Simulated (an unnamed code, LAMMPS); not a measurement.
# How settings change the result for liquid acetonitrile at 298 K (186 atoms), part 3 of 4

One fixed geometry of liquid acetonitrile at 298 K (186 atoms) is solved on a ladder of settings. A setting counts as converged where the r.m.s. difference of forces stays under 1 % of the r.m.s. force.

unnamed code; Kohn-Sham DFT, PBE+D3(BJ), PAW (set soft_2), plane waves.

The cell: 62 C, 31 N and 93 H. The network of contacts between molecules at the start is that of the classical potential that made the cell. The Brillouin zone is sampled at Γ only, in a cell whose shortest periodic width is 14 Å.

So far. Step 6 (Functional r2SCAN+D3(BJ) (500 eV)): Forces differ from the reference by 312 meV/Å r.m.s., 32 % of their size; the pressure by -1.4 GPa and the gap by +0.54 eV. It took 3.8 min and 12 cycles; the reference's time can't be set against it, since the two runs asked for unlike analyses. Step 7 (Support functions medium): Forces differ from the reference by 7.1 meV/Å r.m.s., 0.73 % of their size, within a tolerance of 1 %; the energy by -3.9 meV/atom and the pressure by -0.029 GPa.

### 8. Cutoff 250 eV

The basis is cut, and this run measures the price in accuracy. It goes from 420 to 250 eV.

This step: Kohn-Sham DFT, PBE+D3(BJ), PAW (set soft_2), plane waves (unnamed code).

The input, input.yaml:

```yaml
crystal:
  lattice:
    - [13.92888, 0.0, 0.0]
    - [0.0, 13.92888, 0.0]
    - [0.0, 0.0, 13.92888]
  atoms:
    [... the 186 atom lines of step 3 ...]
kpoints:
  mp_grid: { grid: [1, 1, 1] }
hamiltonian:
  xc: pbe
  dispersion: d3bj
scf:
  occupations: { method: fixed }
output:
  forces: true
  stress: true
  populations: true
  dos:
    method: { smearing: { sigma: 0.1 } }
    de: 0.1
    projected: { site_lists: { C: [C], H: [H], "N": ["N"] } }
  eigenvalues: true
basis:
  ecutwfc: "250 eV"
```

Run with:

```bash
dft run input.yaml --threads 4 --pin off --max-ram 8192MiB --backend cpu --events-out ev --progress --plain --runs-dir out
```

Numbers of over 12 decimals in the logs are rounded to 6 here.

Log:

```text
Warning: basis.ecutwfc = 250 eV is below the records' recommended 420 eV, and the density's cutoff is lower with it unless basis.ecutrho_ratio is high enough to keep the records' density cutoff: compare with a run at a higher cutoff
[...]
Crystal: 186 atoms, lattice volume = 2702.394 Å³
Basis set: ecut = 250 eV, 24207 PW (Γ), exchange–correlation on 144×144×144 points (8 copies of the dense FFT grid, shifted against one another)
Bands: 434, of which v1, the nominal top of the filled ones, is band 248 counted from 1 (247 counted from 0)
Symmetry: 1 space group operations
[...]
k-points: 1
[...]
SCF iter   1: F=—  HF=-28867.039054 eV  |F-HF|=—  |Δ(HF+E_count)|=         —  Δρ=1.91e-2  dr2=3.21e0  ethr=1.77e-3  ⟨swp⟩=5.0  Hψ=1468  notcnv=0  defer=180
[...]
SCF iter  12: F=-28867.102554 eV  HF=-28867.102554 eV  |F-HF|=1.27e-9  |Δ(HF+E_count)|=   1.02e-7  Δρ=5.08e-7  dr2=9.14e-9  ethr=2.02e-11  ⟨swp⟩=2.0  Hψ=1184  notcnv=0
SCF 1 converged in 12 iterations: F = -28867.102554 eV  dr2 = 9.14e-9
[...]
SCF converged after 12 iterations
Free energy (F): -28867.102554 eV
[...]
Internal energy: -28867.102554 eV  (E = F + TS)
E sigma→0 (E₀):  -28867.102554 eV
Fermi energy:    -3.556426 eV
[...]
--- Forces (eV/Å), atoms counted from 1 ---
  atom   1  C      0.74714990    -0.47401905     0.75745043
  atom   2  C     -0.19915462    -0.79395146     0.27109653
  atom   3  N      0.10671146     0.14422937    -0.34854143
  atom   4  H     -0.11748751     0.58859309    -0.84547318
  atom   5  H      0.33922304     0.12482444     0.13331414
  atom   6  H     -0.70531724     0.26022979     0.13979970
  atom   7  C      0.62630551    -0.67677845    -2.36070145
  atom   8  C     -3.55426232    -0.49954677     1.60850594
  atom   9  N      2.77809002     0.14008627    -1.03992197
  atom  10  H     -0.69066502     0.57621506     0.80484935
  atom  11  H      0.98461514     0.33039482     1.60290160
  atom  12  H     -0.36509486     0.29022690    -0.56653670
  atom  13  C      1.51320800    -0.89006525    -0.80440139
  atom  14  C     -2.99232888    -0.10544025    -1.88650760
[...]
atom 185  H     -0.27943762     0.18866164    -0.02273324
  atom 186  H      0.19508740    -0.58741584     0.37916972
  max |Σ_I F_I| component: 1.04e-4 eV/Å
--- Stress (GPa, compression-positive) ---
        1.145459      -0.292600      -0.627349
       -0.292600       1.062011       0.314141
       -0.627349       0.314141       0.669687
  P = ⅓ Tr σ = 0.9591 GPa (9.591 kbar)
--- Band table (eV) ---
[...]
--- Löwdin populations: 186 sites ---
  site symbol       q [e]
     0      C      4.4728
     1      C      3.7703
     2      N      5.2310
[...]
185      H      0.7656
  spilling = 0.016168 (of n_electrons = 496.000000)
```

Wall time 50 s (4 threads of Arm Neoverse N1, shared host); peak memory 1.8 GiB.

The program notes that the cutoff lies under the one recommended for these potentials.

Forces differ from the reference by 225 meV/Å r.m.s., 23 % of their size, far over a tolerance of 1 %; the energy by +389 meV/atom, the pressure by +0.76 GPa and the gap by -0.068 eV. The setting is coarser than the default on purpose.

### 9. Functional RPBE+D3(BJ)

This functional strengthens the gradient correction of exchange, which tends to weaken binding against PBE. Besides, the parameters of the dispersion term change with the functional.

This step: Kohn-Sham DFT, RPBE+D3(BJ), PAW (set soft_2), plane waves (unnamed code).

input.yaml, the sections that differ from step 8:

```yaml
hamiltonian:
  xc: rpbe
  dispersion: d3bj
output:
  forces: true
  stress: true
  populations: true
  dos:
    method: { smearing: { sigma: 0.15 } }
    de: 0.1
    projected: { site_lists: { C: [C], H: [H], "N": ["N"] } }
  eigenvalues: true
# crystal, kpoints, scf: as in step 8
# basis: removed
```

Log:

```text
[...]
Crystal: 186 atoms, lattice volume = 2702.394 Å³
Basis set: ecut = 420 eV, 52635 PW (Γ), exchange–correlation on 192×192×192 points (8 copies of the dense FFT grid, shifted against one another)
Bands: 434, of which v1, the nominal top of the filled ones, is band 248 counted from 1 (247 counted from 0)
Symmetry: 1 space group operations
[...]
k-points: 1
[...]
SCF iter   1: F=—  HF=-29102.029172 eV  |F-HF|=—  |Δ(HF+E_count)|=         —  Δρ=5.16e-3  dr2=7.45e-1  ethr=1.77e-3  ⟨swp⟩=5.0  Hψ=1482  notcnv=0  defer=180
[...]
SCF iter  10: F=—  HF=-29101.998338 eV  |F-HF|=—  |Δ(HF+E_count)|=   2.09e-9  Δρ=2.34e-6  dr2=1.79e-7  ethr=1.91e-10  ⟨swp⟩=2.0  Hψ=479  notcnv=0  defer=184
SCF iter  11: F=-29101.998337 eV  HF=-29101.998338 eV  |F-HF|=8.04e-8  |Δ(HF+E_count)|=   8.37e-9  Δρ=1.69e-6  dr2=9.66e-8  ethr=2.02e-11  ⟨swp⟩=16.0  Hψ=3363  notcnv=0
SCF 1 converged in 11 iterations: F = -29101.998337 eV  dr2 = 9.66e-8
[...]
SCF converged after 11 iterations
Free energy (F): -29101.998337 eV
[...]
Internal energy: -29101.998337 eV  (E = F + TS)
E sigma→0 (E₀):  -29101.998337 eV
Fermi energy:    -3.509474 eV
[...]
Σ components = -29101.998337   (vs F -29101.998337, Δ=0.00e0)
--- Forces (eV/Å), atoms counted from 1 ---
  atom   1  C      0.79603299    -0.42506532     0.99348676
  atom   2  C     -0.27369743    -1.12245846    -0.46879639
  atom   3  N      0.10480072     0.29891350    -0.00975139
  atom   4  H     -0.10439830     0.50843182    -0.75893461
[...]
atom 186  H      0.37422934    -0.63576731     0.51623320
  max |Σ_I F_I| component: 6.93e-5 eV/Å
--- Stress (GPa, compression-positive) ---
        0.761684      -0.284411      -0.621612
       -0.284410       0.770824       0.344656
       -0.621611       0.344656       0.263706
  P = ⅓ Tr σ = 0.5987 GPa (5.987 kbar)
--- Band table (eV) ---
[...]
--- Löwdin populations: 186 sites ---
  site symbol       q [e]
     0      C      4.4543
     1      C      3.7737
     2      N      5.2282
[...]
185      H      0.7690
  spilling = 0.016519 (of n_electrons = 496.000000)
```

It took 85 s on 4 threads; peak memory 3.3 GiB.

Forces differ from the reference by 99 meV/Å r.m.s., 10 % of their size; the pressure by +0.40 GPa and the gap by -0.0053 eV.

### 10. Dispersion D3(BJ)+ATM

The three-body term is added to the pairwise D3(BJ) of the reference. Such a term doesn't depend on the density, so the levels stay.

This step: Kohn-Sham DFT, PBE+D3(BJ) with three-body term, PAW (set soft_2), plane waves (unnamed code).

Changes to input.yaml since step 9:

```diff
@@ -10,4 +10,4 @@
 hamiltonian:
-  xc: rpbe
-  dispersion: d3bj
+  xc: pbe
+  dispersion: d3bjatm
 scf:
@@ -19,3 +19,3 @@
   dos:
-    method: { smearing: { sigma: 0.15 } }
+    method: { smearing: { sigma: 0.1 } }
     de: 0.1
```

Log:

```text
[...]
Crystal: 186 atoms, lattice volume = 2702.394 Å³
Basis set: ecut = 420 eV, 52635 PW (Γ), exchange–correlation on 192×192×192 points (8 copies of the dense FFT grid, shifted against one another)
Bands: 434, of which v1, the nominal top of the filled ones, is band 248 counted from 1 (247 counted from 0)
Symmetry: 1 space group operations
[...]
k-points: 1
[...]
SCF iter   1: F=—  HF=-28939.061970 eV  |F-HF|=—  |Δ(HF+E_count)|=         —  Δρ=3.42e-3  dr2=4.91e-1  ethr=1.77e-3  ⟨swp⟩=5.0  Hψ=1474  notcnv=0  defer=180
[...]
SCF iter  10: F=—  HF=-28939.110154 eV  |F-HF|=—  |Δ(HF+E_count)|=   9.28e-8  Δρ=2.34e-6  dr2=1.91e-7  ethr=1.56e-10  ⟨swp⟩=2.0  Hψ=499  notcnv=0  defer=183
SCF iter  11: F=-28939.110153 eV  HF=-28939.110154 eV  |F-HF|=8.07e-8  |Δ(HF+E_count)|=   9.67e-9  Δρ=1.71e-6  dr2=9.81e-8  ethr=2.02e-11  ⟨swp⟩=16.0  Hψ=3379  notcnv=0
SCF 1 converged in 11 iterations: F = -28939.110153 eV  dr2 = 9.81e-8
[...]
SCF converged after 11 iterations
Free energy (F): -28939.110153 eV
[...]
Internal energy: -28939.110153 eV  (E = F + TS)
E sigma→0 (E₀):  -28939.110153 eV
Fermi energy:    -3.603533 eV
[...]
Σ components = -28939.110153   (vs F -28939.110153, Δ=0.00e0)
--- Forces (eV/Å), atoms counted from 1 ---
  atom   1  C      0.83280390    -0.35673276     1.15019328
  atom   2  C     -0.25711376    -1.08882215    -0.29588401
  atom   3  N      0.08301718     0.19509330    -0.29786329
  atom   4  H     -0.10837760     0.51209664    -0.77007649
[...]
atom 186  H      0.35102238    -0.63220752     0.50021082
  max |Σ_I F_I| component: 1.11e-4 eV/Å
--- Stress (GPa, compression-positive) ---
        0.275700      -0.216232      -0.499641
       -0.216231       0.528808       0.309297
       -0.499641       0.309297      -0.121408
  P = ⅓ Tr σ = 0.2277 GPa (2.277 kbar)
--- Band table (eV) ---
[...]
--- Löwdin populations: 186 sites ---
  site symbol       q [e]
     0      C      4.4699
     1      C      3.7757
     2      N      5.2277
[...]
185      H      0.7665
  spilling = 0.016055 (of n_electrons = 496.000000)
```

Elapsed: 88 s, on 4 threads; peak memory 3.3 GiB.

Forces differ from the reference by 0.23 meV/Å r.m.s., 0.023 % of their size; the pressure by +0.034 GPa.

### 11. Cutoff 200 eV

The basis is cut, and this run measures the price in accuracy. It goes from 420 to 200 eV.

This step: Kohn-Sham DFT, PBE+D3(BJ), PAW (set soft_2), plane waves (unnamed code).

input.yaml, the sections that differ from step 10:

```yaml
hamiltonian:
  xc: pbe
  dispersion: d3bj
output:
  forces: true
  stress: true
  populations: true
  dos:
    method: { smearing: { sigma: 0.08 } }
    de: 0.1
    projected: { site_lists: { C: [C], H: [H], "N": ["N"] } }
  eigenvalues: true
basis:
  ecutwfc: "200 eV"
# crystal, kpoints, scf: as in step 10
```

Log:

```text
[...]
Crystal: 186 atoms, lattice volume = 2702.394 Å³
Basis set: ecut = 200 eV, 17269 PW (Γ), exchange–correlation on 144×144×144 points (8 copies of the dense FFT grid, shifted against one another)
Bands: 434, of which v1, the nominal top of the filled ones, is band 248 counted from 1 (247 counted from 0)
Symmetry: 1 space group operations
[...]
k-points: 1
[...]
SCF iter   1: F=—  HF=-28726.671422 eV  |F-HF|=—  |Δ(HF+E_count)|=         —  Δρ=4.42e-2  dr2=2.22e1  ethr=1.77e-3  ⟨swp⟩=5.0  Hψ=1465  notcnv=0  defer=183
[...]
SCF iter  12: F=-28721.282349 eV  HF=-28721.282349 eV  |F-HF|=2.56e-9  |Δ(HF+E_count)|=   9.06e-9  Δρ=6.40e-7  dr2=1.67e-8  ethr=2.02e-11  ⟨swp⟩=15.0  Hψ=2885  notcnv=0
SCF 1 converged in 12 iterations: F = -28721.282349 eV  dr2 = 1.67e-8
[...]
SCF converged after 12 iterations
Free energy (F): -28721.282349 eV
[...]
Internal energy: -28721.282349 eV  (E = F + TS)
E sigma→0 (E₀):  -28721.282349 eV
Fermi energy:    -3.404869 eV
[...]
--- Forces (eV/Å), atoms counted from 1 ---
  atom   1  C      0.58319534    -0.84731682    -0.11853578
  atom   2  C     -0.05495621    -0.13850451     1.73362049
  atom   3  N      0.02079527    -0.03489625    -1.12190192
  atom   4  H     -0.10142643     0.48571892    -0.70244991
  atom   5  H      0.44156589     0.19651620     0.15672962
  atom   6  H     -0.77235121     0.30669814     0.17239143
  atom   7  C      1.30965658    -0.55463727    -2.60268870
  atom   8  C     -4.91548773    -0.53376352     2.05909931
  atom   9  N      3.65203749     0.18949423    -1.29329389
  atom  10  H     -0.72094649     0.62430511     0.83121950
  atom  11  H      0.83266599     0.23394744     1.49474480
  atom  12  H     -0.39407567     0.21472238    -0.46436290
  atom  13  C      0.82489360    -0.81019057    -1.50528983
  atom  14  C     -2.04556015    -0.21958823    -0.85483451
[...]
atom 185  H     -0.34577266     0.27488872     0.03270129
  atom 186  H      0.27423061    -0.59812960     0.42736771
  max |Σ_I F_I| component: 4.38e-4 eV/Å
--- Stress (GPa, compression-positive) ---
        0.847551      -0.196217      -0.605120
       -0.196217       1.102791       0.432224
       -0.605120       0.432224       0.250941
  P = ⅓ Tr σ = 0.7338 GPa (7.338 kbar)
--- Band table (eV) ---
[...]
--- Löwdin populations: 186 sites ---
  site symbol       q [e]
     0      C      4.4684
     1      C      3.7724
     2      N      5.2330
[...]
185      H      0.7673
  spilling = 0.015922 (of n_electrons = 496.000000)
```

Elapsed: 40 s, on 4 threads; peak memory 1.4 GiB; 2.5 min of CPU time.

Forces differ from the reference by 625 meV/Å r.m.s., 64 % of their size, far over a tolerance of 1 %; the energy by +1173 meV/atom, the pressure by +0.54 GPa and the gap by -0.27 eV. The setting is coarser than the default on purpose.

### 12. Another setting: scf.convergence.dr2_threshold = 1e-09 and scf.n_extra_bands = 16

Changed here: scf.convergence.dr2_threshold = 1e-09 and scf.n_extra_bands = 16.

input.yaml, the sections that differ from step 11:

```yaml
scf:
  occupations: { method: fixed }
  convergence: { dr2_threshold: 1.0e-09 }
  n_extra_bands: 16
output:
  forces: true
  stress: true
  populations: true
  dos:
    method: { smearing: { sigma: 0.1 } }
    de: 0.1
    projected: { site_lists: { C: [C], H: [H], "N": ["N"] } }
  eigenvalues: true
# crystal, kpoints, hamiltonian: as in step 11
# basis: removed
```

Log:

```text
[...]
Crystal: 186 atoms, lattice volume = 2702.394 Å³
Basis set: ecut = 420 eV, 52635 PW (Γ), exchange–correlation on 192×192×192 points (8 copies of the dense FFT grid, shifted against one another)
Bands: 264, of which v1, the nominal top of the filled ones, is band 248 counted from 1 (247 counted from 0)
Symmetry: 1 space group operations
[...]
k-points: 1
[...]
SCF iter   1: F=—  HF=-28939.316590 eV  |F-HF|=—  |Δ(HF+E_count)|=         —  Δρ=3.44e-3  dr2=4.97e-1  ethr=1.77e-3  ⟨swp⟩=7.0  Hψ=1280  notcnv=0  defer=12
[...]
SCF iter  14: F=—  HF=-28939.386854 eV  |F-HF|=—  |Δ(HF+E_count)|=  3.27e-11  Δρ=2.56e-7  dr2=2.26e-9  ethr=1.00e-12  ⟨swp⟩=17.0  Hψ=1635  notcnv=0
SCF iter  15: F=-28939.386854 eV  HF=-28939.386854 eV  |F-HF|=1.46e-11  |Δ(HF+E_count)|=  3.93e-10  Δρ=5.67e-8  dr2=1.19e-10  ethr=1.00e-12  ⟨swp⟩=2.0  Hψ=988  notcnv=0
SCF 1 converged in 15 iterations: F = -28939.386854 eV  dr2 = 1.19e-10
[...]
SCF converged after 15 iterations
Free energy (F): -28939.386854 eV
[...]
Internal energy: -28939.386854 eV  (E = F + TS)
E sigma→0 (E₀):  -28939.386854 eV
Fermi energy:    -3.603514 eV
[...]
Σ components = -28939.386854   (vs F -28939.386854, Δ=0.00e0)
--- Forces (eV/Å), atoms counted from 1 ---
  atom   1  C      0.83286675    -0.35668128     1.15013572
  atom   2  C     -0.25680721    -1.08870274    -0.29553579
  atom   3  N      0.08321914     0.19512563    -0.29737679
  atom   4  H     -0.10839537     0.51209340    -0.77028492
[...]
atom 186  H      0.35092591    -0.63195279     0.50003764
  max |Σ_I F_I| component: 1.05e-5 eV/Å
--- Stress (GPa, compression-positive) ---
        0.242030      -0.216652      -0.499843
       -0.216652       0.495592       0.309259
       -0.499843       0.309259      -0.154941
  P = ⅓ Tr σ = 0.1942 GPa (1.942 kbar)
--- Band table (eV) ---
[...]
--- Löwdin populations: 186 sites ---
  site symbol       q [e]
     0      C      4.4699
     1      C      3.7757
     2      N      5.2277
[...]
185      H      0.7665
  spilling = 0.016055 (of n_electrons = 496.000000)
```

Elapsed: 80 s, on 4 threads; peak memory 2.6 GiB.

Forces differ from the reference by 0.029 meV/Å r.m.s., 0.0029 % of their size, well within a tolerance of 1 %.

### 13. All settings compared

Differences are against the plane-wave reference (Kohn-Sham DFT, PBE+D3(BJ), PAW (set soft_2), plane waves), whose r.m.s. force component is 0.982 eV/Å. Energies are set beside the reference only for runs with its functional, potentials and electron count. The program adds a Pulay correction for the finite basis to its stress, so pressure follows the cutoff otherwise than in a code without one. Times are for 4 threads of Arm Neoverse N1, shared host. The reference's time includes ELF and grids, which some other runs skip.

| run | Δ force, r.m.s. (meV/Å) | share of r.m.s. force (%) | Δ energy (meV/atom) | Δ pressure (GPa) | Δ gap (eV) | cycles | time | host memory (GiB) |
| --- | --- | --- | --- | --- | --- | --- | --- | --- |
| reference | - | - | - | - | - | 11 | 90 s | 3.3 |
| charge +1 (smearing 0.025 eV, spin polarised) | 83.6 | 8.51 | - | - | - | 51 | 8 min | 5.8 |
| functional LDA (no dispersion) | 250 | 25.5 | - | -1.20 | -0.159 | 12 | 87 s | 3.1 |
| functional r2SCAN+D3(BJ) (500 eV) | 312 | 31.8 | - | -1.43 | 0.539 | 12 | 3.8 min | 7.4 |
| support functions medium | 7.14 | 0.728 | -3.87 | -0.0292 | 8.0e-4 | 14 | 5.2 min | 3.8 |
| cutoff 250 eV | 225 | 23.0 | 389 | 0.765 | -0.0676 | 12 | 50 s | 1.8 |
| functional RPBE+D3(BJ) | 99.1 | 10.1 | - | 0.405 | -0.0053 | 11 | 85 s | 3.3 |
| dispersion D3(BJ)+ATM | 0.225 | 0.0229 | - | 0.0335 | 0 | 11 | 88 s | 3.3 |
| cutoff 200 eV | 625 | 63.6 | 1173 | 0.539 | -0.266 | 12 | 40 s | 1.4 |
| scf.convergence.dr2_threshold = 1e-09 and scf.n_extra_bands = 16 | 0.029 | 0.0029 | 0 | 0 | 0 | 15 | 80 s | 2.6 |

[end of part 3 of 4]

[Logs are printed without paths, hosts, clocks, repeated set-up lines and the standing remarks that a program may print on its own settings, such as how far it seeks lower states.]

[Hosts, paths, dates, database ids (printed as entryN), source tags and the programs' standing remarks are cut or masked in the printed files.]
